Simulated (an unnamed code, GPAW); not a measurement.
**Dielectric function and optical constants of MgCu2N2 (model structure)**

Aim: the dielectric function of MgCu2N2 (model structure), and the optical constants that follow from it. The structure is a model built here, which may or may not match a known phase. It was built so: All Ca replaced by Mg and P replaced by N in the I4/mmm structure of CaCu2P2. The cell is first relaxed with the unnamed code.

Method: DFT, PBE, plane-wave PAW (GPAW data sets), scalar-relativistic, RPA, optical limit, in GPAW 26.7.0.

### 1. The starting structure

The structure is tetragonal, space group I4/mmm (No. 139). Conventional cell: a = 3.417 Å, b = 3.417 Å, c = 8.249 Å, α = 90.00°, β = 90.00°, γ = 90.00°. Nearest to Cu lie 4 N at 2.02 Å. Nearest to Mg lie 8 N at 2.61 Å and 8 Cu at 2.68 Å. N has 1 N at 1.96 Å and 4 Cu at 2.02 Å and 4 Mg at 2.61 Å nearest. All Ca replaced by Mg and P replaced by N in the I4/mmm structure of CaCu2P2. Farther neighbours and most contacts between anions are not listed.

Coordinates:

```cif
data_structure
_symmetry_space_group_name_H-M 'I4/mmm'
_symmetry_Int_Tables_number 139
_cell_length_a 3.4165
_cell_length_b 3.4165
_cell_length_c 8.2487
_cell_angle_alpha 90.000
_cell_angle_beta 90.000
_cell_angle_gamma 90.000
_cell_volume 96.28
loop_
_atom_site_label
_atom_site_type_symbol
_atom_site_symmetry_multiplicity
_atom_site_Wyckoff_symbol
_atom_site_fract_x
_atom_site_fract_y
_atom_site_fract_z
_atom_site_occupancy
Cu1 Cu 4 d 0.50000 0.00000 0.25000 1
Mg1 Mg 2 a 0.00000 0.00000 0.00000 1
N1 N 4 e 0.00000 0.00000 0.38122 1
```

### 2. Relaxation

The structure was built or cut out here, so it is relaxed before any spectrum is computed.

This step: DFT, PBE, plane-wave PAW, default files, scalar-relativistic, relaxation (unnamed code).

File input.yaml:

```yaml
crystal:
  lattice:
    - [-1.70827229, 1.70827229, 4.12433208]
    - [1.70827229, -1.70827229, 4.12433208]
    - [1.70827229, 1.70827229, -4.12433208]
  atoms:
    - { symbol: Cu, position: [0.25, 0.75, 0.5] }
    - { symbol: Cu, position: [0.75, 0.25, 0.5] }
    - { symbol: Mg, position: [0.0, 0.0, 0.0] }
    - { symbol: "N", position: [0.38122115, 0.38122115, 0.0] }
    - { symbol: "N", position: [0.61877885, 0.61877885, 0.0] }
kpoints:
  mp_grid: { grid: [9, 9, 9] }
scf:
  occupations: { method: fermi_dirac, width: 0.05 }
hamiltonian:
  xc: pbe
output:
  forces: true
  stress: true
relax:
  f_tol: 0.02
  max_steps: 50
  cell: {}
```

The run is started by

```
dft run input.yaml --threads 1 --pin off --max-ram 4096MiB --backend cpu --events-out ev --progress --plain --runs-dir out
```

Numbers of over 12 decimals in the logs are rounded to 6 here.

The log of the run:

```text
Engine: dft, aarch64-unknown-linux-gnu
Pseudopotentials: kind: paw
Pseudopotential: Cu, paw, valence charge 19, recommended cutoff 420 eV (normal), Cu.paw
Pseudopotential: Mg, paw, valence charge 10, recommended cutoff 420 eV (normal), Mg.paw
Pseudopotential: N, paw, valence charge 5, recommended cutoff 420 eV (normal), N.paw
Functional definition: PBE
  parameter kappa = 0.804
  parameter beta = 0.066725
  exchange = pbe_x(kappa = kappa, mu = beta*pi^2/3)
  correlation = pbe_c(beta = beta)
Crystal: 5 atoms, lattice volume = 48.142 Å³
Basis set: ecut = 420 eV, 917 PW (Γ), exchange–correlation on 64×64×64 points (8 copies of the dense FFT grid, shifted against one another)
Bands: 35, of which v1, the nominal top of the filled ones, is band 29 counted from 1 (28 counted from 0)
Symmetry: 16 space group operations
Space group: I4/mmm (ITA 139), of the structure as read, at distance tolerance 3.6e-5 Å
k-points: 75 of 729
Non-local potential: Cu, projectors of the file, l = 0: 3, l = 1: 2, l = 2: 3, l = 3: 1
Non-local potential: Mg, projectors of the file, l = 0: 3, l = 1: 2, l = 2: 1
Non-local potential: N, projectors of the file, l = 0: 2, l = 1: 2, l = 2: 1
PAW form: soft (Blöchl's): semilocal exchange-correlation on the pseudo side does not see the compensation charge
PAW one-centre angular grid: Cu, 590 points (default); XC on 64 Gauss nodes
PAW one-centre angular grid: Mg, 110 points (default); XC on 64 Gauss nodes
PAW one-centre angular grid: N, 110 points (default); XC on 64 Gauss nodes
Initial density: superposition of atomic densities (neutral atoms: chi_scale 0, normalization atom), corrected by the library's trained network
Initial wavefunctions: pseudopotential atomic-orbital guess
Functional: x = pbe(κ = 0.804, μ = 0.219515), c = pbe(β = 0.066725)
SCF iter   1: F=—  HF=-15938.401964 eV  |F-HF|=—  |Δ(HF+E_count)|=         —  Δρ=1.39e-2  dr2=7.63e-2  ethr=1.77e-3  ⟨swp⟩=5.8  Hψ=9034  notcnv=0  defer=11
preconditioner: auto → Kerker (q_TF=auto, 2.814 Å⁻¹)  [metal: Δε(μ)=0.019 eV  Ē_g=10.048 eV  σ=0.050 eV  W_gap=0.10  n_scr=14 (ndim 8)  ℏωp=31.2 eV  f_vac=0.000  D(μ)=1.55/eV (n_scr^D=10)]
SCF iter   2: F=—  HF=-15938.393465 eV  |F-HF|=—  |Δ(HF+E_count)|=   8.50e-3  Δρ=3.41e-3  dr2=9.61e-3  ethr=1.32e-4  ⟨swp⟩=2.5  Hψ=4375  notcnv=0  defer=70
SCF iter   3: F=—  HF=-15938.391298 eV  |F-HF|=—  |Δ(HF+E_count)|=   2.17e-3  Δρ=2.53e-3  dr2=5.19e-3  ethr=1.66e-5  ⟨swp⟩=2.2  Hψ=3747  notcnv=0  defer=70
SCF iter   4: F=—  HF=-15938.390406 eV  |F-HF|=—  |Δ(HF+E_count)|=   8.92e-4  Δρ=8.73e-4  dr2=5.55e-4  ethr=8.95e-6  ⟨swp⟩=2.1  Hψ=3098  notcnv=0  defer=70
SCF iter   5: F=—  HF=-15938.390347 eV  |F-HF|=—  |Δ(HF+E_count)|=   5.86e-5  Δρ=2.29e-4  dr2=4.93e-5  ethr=9.57e-7  ⟨swp⟩=2.0  Hψ=3671  notcnv=0  defer=70
SCF iter   6: F=—  HF=-15938.390325 eV  |F-HF|=—  |Δ(HF+E_count)|=   2.25e-5  Δρ=8.39e-5  dr2=5.14e-6  ethr=8.51e-8  ⟨swp⟩=2.0  Hψ=3703  notcnv=0  defer=70
SCF iter   7: F=—  HF=-15938.390324 eV  |F-HF|=—  |Δ(HF+E_count)|=   9.08e-7  Δρ=3.57e-5  dr2=8.35e-7  ethr=8.86e-9  ⟨swp⟩=2.0  Hψ=4427  notcnv=0  defer=70
SCF iter   8: F=—  HF=-15938.390324 eV  |F-HF|=—  |Δ(HF+E_count)|=   2.12e-7  Δρ=1.15e-5  dr2=5.99e-8  ethr=1.72e-10  ⟨swp⟩=3.2  Hψ=11559  notcnv=0
SCF iter   9: F=-15938.390324 eV  HF=-15938.390324 eV  |F-HF|=7.22e-9  |Δ(HF+E_count)|=   1.07e-8  Δρ=4.31e-6  dr2=1.16e-8  ethr=1.03e-10  ⟨swp⟩=4.0  Hψ=8543  notcnv=0
SCF 1 converged in 9 iterations: F = -15938.390324 eV  dr2 = 1.16e-8
  greatest PAW one-centre occupation: 1.000 electrons in one spin orbital (limit 2), on the Cu atom at site 1 (counted from 0), in its partial waves of l = 0
relax step   1: F+E_penalty+E_count = -15938.39032387 eV  Δ(F+E_penalty+E_count) = +0.000e0 eV  max|allowed force component| = 1.128e0 eV/Å  Δτ_max = 0.0000 Å  P = +21.050 GPa  Ω = 48.142 Å³  (9 SCF iters, dr2 threshold 1.00e-7 eV, accepted)
Crystal: 5 atoms, lattice volume = 50.747 Å³
Basis set: ecut = 420 eV, 1015 PW (Γ), exchange–correlation on 64×64×64 points (8 copies of the dense FFT grid, shifted against one another)
Initial density: handed on by an earlier stage of this run
Initial wavefunctions: those handed on with the density
iter 1 solved again at ethr=1.38e-4 eV; its pass at ethr=3.10e-3 eV (dr2=8.02e-2 eV) is discarded
SCF iter   1: F=—  HF=-15938.702940 eV  |F-HF|=—  |Δ(HF+E_count)|=         —  Δρ=1.43e-2  dr2=8.14e-2  ethr=1.38e-4  ⟨swp⟩=1.3  Hψ=12194  notcnv=0
preconditioner: auto → Kerker (q_TF=auto, 2.790 Å⁻¹)  [metal: Δε(μ)=0.011 eV  Ē_g=9.656 eV  σ=0.050 eV  W_gap=0.05  n_scr=14 (ndim 8)  ℏωp=30.4 eV  f_vac=0.000  D(μ)=1.43/eV (n_scr^D=10)]
SCF iter   2: F=—  HF=-15938.690479 eV  |F-HF|=—  |Δ(HF+E_count)|=   1.25e-2  Δρ=4.59e-3  dr2=9.67e-3  ethr=1.38e-4  ⟨swp⟩=2.1  Hψ=3756  notcnv=0
SCF iter   3: F=—  HF=-15938.687428 eV  |F-HF|=—  |Δ(HF+E_count)|=   3.05e-3  Δρ=2.59e-3  dr2=3.42e-3  ethr=1.67e-5  ⟨swp⟩=2.0  Hψ=3815  notcnv=0
SCF iter   4: F=—  HF=-15938.686941 eV  |F-HF|=—  |Δ(HF+E_count)|=   4.87e-4  Δρ=7.07e-4  dr2=2.01e-4  ethr=5.90e-6  ⟨swp⟩=2.2  Hψ=3416  notcnv=0
SCF iter   5: F=—  HF=-15938.686955 eV  |F-HF|=—  |Δ(HF+E_count)|=   1.41e-5  Δρ=1.65e-4  dr2=1.35e-5  ethr=3.46e-7  ⟨swp⟩=2.0  Hψ=3934  notcnv=0
SCF iter   6: F=—  HF=-15938.686960 eV  |F-HF|=—  |Δ(HF+E_count)|=   4.68e-6  Δρ=7.32e-5  dr2=4.37e-6  ethr=2.32e-8  ⟨swp⟩=2.0  Hψ=3820  notcnv=0
SCF iter   7: F=-15938.686959 eV  HF=-15938.686959 eV  |F-HF|=3.37e-7  |Δ(HF+E_count)|=   8.84e-7  Δρ=2.47e-5  dr2=4.08e-7  ethr=8.62e-10  ⟨swp⟩=3.1  Hψ=11187  notcnv=0
SCF 2 converged in 7 iterations: F = -15938.686959 eV  dr2 = 4.08e-7
relax step   2: F+E_penalty+E_count = -15938.68695860 eV  Δ(F+E_penalty+E_count) = -2.966e-1 eV  max|allowed force component| = 6.283e-1 eV/Å  Δτ_max = 0.0073 Å  P = +10.058 GPa  Ω = 50.747 Å³  energy of the carried Pulay correction = -7.782e-3 eV  (7 SCF iters, dr2 threshold 5.00e-7 eV, accepted)
Crystal: 5 atoms, lattice volume = 53.361 Å³
Basis set: ecut = 420 eV, 1055 PW (Γ), exchange–correlation on 64×64×64 points (8 copies of the dense FFT grid, shifted against one another)
iter 1 solved again at ethr=1.36e-4 eV; its pass at ethr=3.10e-3 eV (dr2=7.91e-2 eV) is discarded
SCF iter   1: F=—  HF=-15938.857500 eV  |F-HF|=—  |Δ(HF+E_count)|=         —  Δρ=1.40e-2  dr2=7.95e-2  ethr=1.36e-4  ⟨swp⟩=1.8  Hψ=14269  notcnv=0
preconditioner: auto → Kerker (q_TF=auto, 2.766 Å⁻¹)  [metal: Δε(μ)=0.026 eV  Ē_g=9.319 eV  σ=0.050 eV  W_gap=0.13  n_scr=14 (ndim 8)  ℏωp=29.6 eV  f_vac=0.000  D(μ)=1.70/eV (n_scr^D=10)]
[...]
[... from here on, the SCF cycles and remarks between the steps are left out ...]
relax step   4: F+E_penalty+E_count = -15938.88371277 eV  Δ(F+E_penalty+E_count) = -4.153e-2 eV  max|allowed force component| = 1.217e-2 eV/Å  Δτ_max = 0.0016 Å  P = -0.926 GPa  Ω = 54.039 Å³  energy of the carried Pulay correction = -1.705e-2 eV  (7 SCF iters, dr2 threshold 5.00e-7 eV, accepted)
relax step   5: F+E_penalty+E_count = -15938.88586740 eV  Δ(F+E_penalty+E_count) = -2.155e-3 eV  max|allowed force component| = 2.064e-2 eV/Å  Δτ_max = 0.0018 Å  P = +0.301 GPa  Ω = 53.599 Å³  energy of the carried Pulay correction = -1.585e-2 eV  (6 SCF iters, dr2 threshold 5.00e-7 eV, accepted)
relax step   6: F+E_penalty+E_count = -15938.88581040 eV  Δ(F+E_penalty+E_count) = +5.699e-5 eV  max|allowed force component| = 1.010e-3 eV/Å  Δτ_max = 0.0026 Å  P = +0.003 GPa  Ω = 53.667 Å³  energy of the carried Pulay correction = -1.603e-2 eV  (6 SCF iters, dr2 threshold 2.31e-7 eV, accepted)
relax step   7: F+E_penalty+E_count = -15938.93444476 eV  Δ(F+E_penalty+E_count) = -4.863e-2 eV  max|allowed force component| = 3.444e-2 eV/Å  Δτ_max = 0.0000 Å  P = +1.191 GPa  Ω = 53.667 Å³  stress off target by 2.81e0 GPa  SCF on the basis re-selected at this cell (its energy is not comparable with the rows above)  (9 SCF iters)
relax step   8: F+E_penalty+E_count = -15938.94618140 eV  Δ(F+E_penalty+E_count) = -1.174e-2 eV  max|allowed force component| = 2.725e-2 eV/Å  Δτ_max = 0.0210 Å  P = +0.542 GPa  Ω = 54.293 Å³  energy of the carried Pulay correction = -1.590e-3 eV  (7 SCF iters, dr2 threshold 5.00e-7 eV, accepted)
relax step   9: F+E_penalty+E_count = -15938.94763024 eV  Δ(F+E_penalty+E_count) = -1.449e-3 eV  max|allowed force component| = 2.369e-2 eV/Å  Δτ_max = 0.0235 Å  P = +0.207 GPa  Ω = 54.891 Å³  energy of the carried Pulay correction = -3.256e-3 eV  (7 SCF iters, dr2 threshold 5.00e-7 eV, accepted)
relax step  10: F+E_penalty+E_count = -15938.94782558 eV  Δ(F+E_penalty+E_count) = -1.953e-4 eV  max|allowed force component| = 9.642e-3 eV/Å  Δτ_max = 0.0059 Å  P = -0.118 GPa  Ω = 54.896 Å³  energy of the carried Pulay correction = -3.300e-3 eV  (6 SCF iters, dr2 threshold 2.53e-7 eV, accepted)
relax step  11: F+E_penalty+E_count = -15938.94794183 eV  Δ(F+E_penalty+E_count) = -1.163e-4 eV  max|allowed force component| = 6.641e-4 eV/Å  Δτ_max = 0.0011 Å  P = +0.009 GPa  Ω = 54.866 Å³  energy of the carried Pulay correction = -3.206e-3 eV  (6 SCF iters, dr2 threshold 3.80e-8 eV, accepted)
relax step  12: F+E_penalty+E_count = -15938.95194293 eV  Δ(F+E_penalty+E_count) = -4.001e-3 eV  max|allowed force component| = 1.413e-4 eV/Å  Δτ_max = 0.0000 Å  P = +0.017 GPa  Ω = 54.866 Å³  stress off target by 1.51e-1 GPa  SCF on the basis re-selected at this cell (its energy is not comparable with the rows above)  (7 SCF iters)
relax step  13: F+E_penalty+E_count = -15938.95192352 eV  Δ(F+E_penalty+E_count) = +1.941e-5 eV  max|allowed force component| = 2.251e-4 eV/Å  Δτ_max = 0.0009 Å  P = +0.001 GPa  Ω = 54.897 Å³  energy of the carried Pulay correction = -7.200e-5 eV  (6 SCF iters, dr2 threshold 5.66e-8 eV, accepted)
Basis set: ecut = 420 eV, 1061 PW (Γ), exchange–correlation on 80×80×80 points (8 copies of the dense FFT grid, shifted against one another)
iter 1 solved again at ethr=3.12e-8 eV; its pass at ethr=3.10e-3 eV (dr2=1.81e-5 eV) is discarded
SCF iter   1: F=—  HF=-15938.951954 eV  |F-HF|=—  |Δ(HF+E_count)|=         —  Δρ=1.71e-4  dr2=3.35e-7  ethr=3.12e-8  ⟨swp⟩=3.0  Hψ=16519  notcnv=0
preconditioner: auto → Kerker (q_TF=auto, 2.753 Å⁻¹)  [metal: Δε(μ)=0.028 eV  Ē_g=9.220 eV  σ=0.050 eV  W_gap=0.14  n_scr=24 (ndim 8)  ℏωp=29.2 eV  f_vac=0.000  D(μ)=2.25/eV (n_scr^D=24)]
SCF iter   2: F=—  HF=-15938.952024 eV  |F-HF|=—  |Δ(HF+E_count)|=   6.99e-5  Δρ=8.69e-5  dr2=8.77e-8  ethr=5.77e-10  ⟨swp⟩=2.1  Hψ=4103  notcnv=0
SCF iter   3: F=—  HF=-15938.952050 eV  |F-HF|=—  |Δ(HF+E_count)|=   2.54e-5  Δρ=1.31e-6  dr2=6.62e-10  ethr=1.51e-10  ⟨swp⟩=2.5  Hψ=3943  notcnv=0
SCF iter   4: F=—  HF=-15938.952050 eV  |F-HF|=—  |Δ(HF+E_count)|=  8.37e-11  Δρ=6.94e-7  dr2=3.66e-10  ethr=1.14e-12  ⟨swp⟩=2.3  Hψ=4705  notcnv=0
SCF iter   5: F=—  HF=-15938.952050 eV  |F-HF|=—  |Δ(HF+E_count)|=    0.00e0  Δρ=3.64e-7  dr2=1.01e-10  ethr=1.00e-12  ⟨swp⟩=1.0  Hψ=2625  notcnv=0
SCF iter   6: F=-15938.952050 eV  HF=-15938.952050 eV  |F-HF|=9.09e-12  |Δ(HF+E_count)|=    0.00e0  Δρ=1.42e-7  dr2=1.64e-11  ethr=1.00e-12  ⟨swp⟩=4.0  Hψ=9002  notcnv=0
SCF 14 converged in 6 iterations: F = -15938.952050 eV  dr2 = 1.64e-11
relax step  14: F+E_penalty+E_count = -15938.95204967 eV  Δ(F+E_penalty+E_count) = -1.261e-4 eV  max|allowed force component| = 2.603e-4 eV/Å  Δτ_max = 0.0000 Å  P = +0.001 GPa  Ω = 54.897 Å³  stress off target by 1.58e-2 GPa  SCF on the basis re-selected at this cell (its energy is not comparable with the rows above)  (6 SCF iters)
basis re-selected at this cell: Δ(F+E_penalty+E_count) = -1.261e-4 eV, ΔP = -0.001 GPa vs the last step (what re-selecting the basis moved, of the pressure what is left beyond the Pulay correction that the steps carried, after the strain that the cell walked since its last selection, with what the two solves' SCF thresholds leave and, on support functions, any second-order correction that the steps lacked; it is no measure of the basis error at this ecutwfc). The dense FFT grid was sized anew with the basis: this SCF ran on 40×40×40 points, the steps before it on 36×36×36, so part of this shift can come from that change (see relax.cell in the input reference). [rest of the remark cut]
SCF converged after 6 iterations
Free energy (F): -15938.952050 eV
Harris-Foulkes:  -15938.952050 eV  (|F-HF|=9.09e-12)
Internal energy: -15938.933240 eV  (E = F + TS)
E sigma→0 (E₀):  -15938.942645 eV
Entropy (-TS):   -0.018809 eV (-3.762 meV/atom)
Fermi energy:    12.256665 eV
--- Per-component energies (eV) ---
  E_band       = -1155.862786
  E_kinetic    = 925.190911
  E_local      = -12290.192437  (includes V_loc(G=0)·N_el)
  E_nonlocal   = 970.555623
  E_hartree    = 5312.989580
  E_xc         = -326.505408
  E_vxc        = -419.048593  (∫ρ·V_xc dr)
  E_paw        = -3871.208935  (= ΣΔE_a)
  E_vpaw       = -968.348485  (= ΣTr[D̂ρ^β])
  E_aug_tail   = 0.000778  (compensation charges beyond the density's cutoff)
  E_ewald      = -6659.763353
  E_smearing   = -0.018809  (= −TS)
  E_closure    = 0.000000  (closes the sum)
  Σ components = -15938.952050   (vs F -15938.952050, Δ=0.00e0)
--- Forces (eV/Å), atoms counted from 1 ---
  atom   1  Cu     0.00000000     0.00000000     0.00000000
  atom   2  Cu     0.00000000     0.00000000     0.00000000
  atom   3  Mg    -0.00000000     0.00000000    -0.00000000
  atom   4  N     -0.00000000     0.00000000    -0.00026035
  atom   5  N      0.00000000     0.00000000     0.00026035
  max |Σ_I F_I| component: 1.13e-16 eV/Å
--- Stress (GPa, compression-positive) ---
       -0.007067       0.000000       0.000000
        0.000000      -0.007067       0.000000
        0.000000       0.000000       0.015831
  P = ⅓ Tr σ = 0.0006 GPa (0.006 kbar)
--- Relaxed structure (11 steps of the walk, 11 accepted, 3 SCFs on fresh bases) ---
  F+E_penalty+E_count = -15938.95204967 eV   max|allowed force component| = 2.603e-4 eV/Å   (the final SCF, on the basis selected at the relaxed cell)
  cell:  # Å, volume = 54.8970 Å³
    - [-1.684640, 1.684640, 4.835869]
    - [1.684640, -1.684640, 4.835869]
    - [1.684640, 1.684640, -4.835869]
  atoms:
    - { symbol: Cu, position: [0.25, 0.75, 0.5] }
    - { symbol: Cu, position: [0.75, 0.25, 0.5] }
    - { symbol: Mg, position: [-1.4721249521495431e-19, -1.4721249521495398e-19, 0] }
    - { symbol: N, position: [0.379433, 0.379433, 0] }
    - { symbol: N, position: [0.620567, 0.620567, 0] }
```

Run time: 92 s. Hardware: 1 thread of Arm Neoverse V2, shared host; peak memory 0.44 GiB.

Step by step:

```csv
step,energy less that of the first step (eV),largest force component (eV/Å),pressure (GPa),volume (Å³)
1,0.0000,1.1282,21.05,48.14
2,-0.2966,0.6283,10.06,50.75
3,-0.4519,0.1506,1.05,53.36
4,-0.4934,0.0122,-0.93,54.04
5,-0.4955,0.0206,0.30,53.60
6,-0.4955,0.0010,0.00,53.67
7*,-0.5441,0.0344,1.19,53.67
8,-0.5559,0.0272,0.54,54.29
9,-0.5573,0.0237,0.21,54.89
10,-0.5575,0.0096,-0.12,54.90
11,-0.5576,0.0007,0.01,54.87
12*,-0.5616,0.0001,0.02,54.87
13,-0.5616,0.0002,0.00,54.90
14*,-0.5617,0.0003,0.00,54.90
```

Relaxation steps marked * repeat the geometry before them on a plane-wave basis chosen anew for their cell, so energy and pressure can jump there.

Forces are held to the 16 operations that the run works with; a distortion that breaks them can't arise in this run.

```
     cell as run  before   after   change
           a (Å)   4.780   5.391  +12.8 %
           b (Å)   4.780   5.391  +12.8 %
           c (Å)   4.780   5.391  +12.8 %
           α (°)  138.12  143.58   +4.0 %
           β (°)  138.12  143.58   +4.0 %
           γ (°)   60.72   52.46  -13.6 %
volume (Å³/atom)    9.63   10.98  +14.0 %
```

The atoms that moved most (Å, as changes of fractional coordinates times the final cell):

| atom | dx | dy | dz | length |
| --- | --- | --- | --- | --- |
| N4 | 0.000 | 0.000 | -0.017 | 0.017 |
| N5 | 0.000 | 0.000 | 0.017 | 0.017 |

The relaxed structure:

```
Cu Mg N
1.0
    -1.68464    1.68464    4.83587
     1.68464   -1.68464    4.83587
     1.68464    1.68464   -4.83587
Cu Mg N
2 1 2
Cartesian
  1.6846 0.0000 2.4179
  0.0000 1.6846 2.4179
  0.0000 0.0000 0.0000
  0.0000 0.0000 3.6698
  0.0000 0.0000 6.0020
```

The relaxation ends with a largest force component of 2.6e-4 eV/Å and a pressure of 0.00 GPa.

[end of part 1 of 3]

[Machine, clock and banner lines and Python warnings are left out of the logs.]

[Logs are printed without paths, hosts, clocks, repeated set-up lines and the standing remarks that a program may print on its own settings, such as how far it seeks lower states.]

[Hosts, paths, dates, database ids (printed as entryN), source tags and the programs' standing remarks are cut or masked in the printed files.]
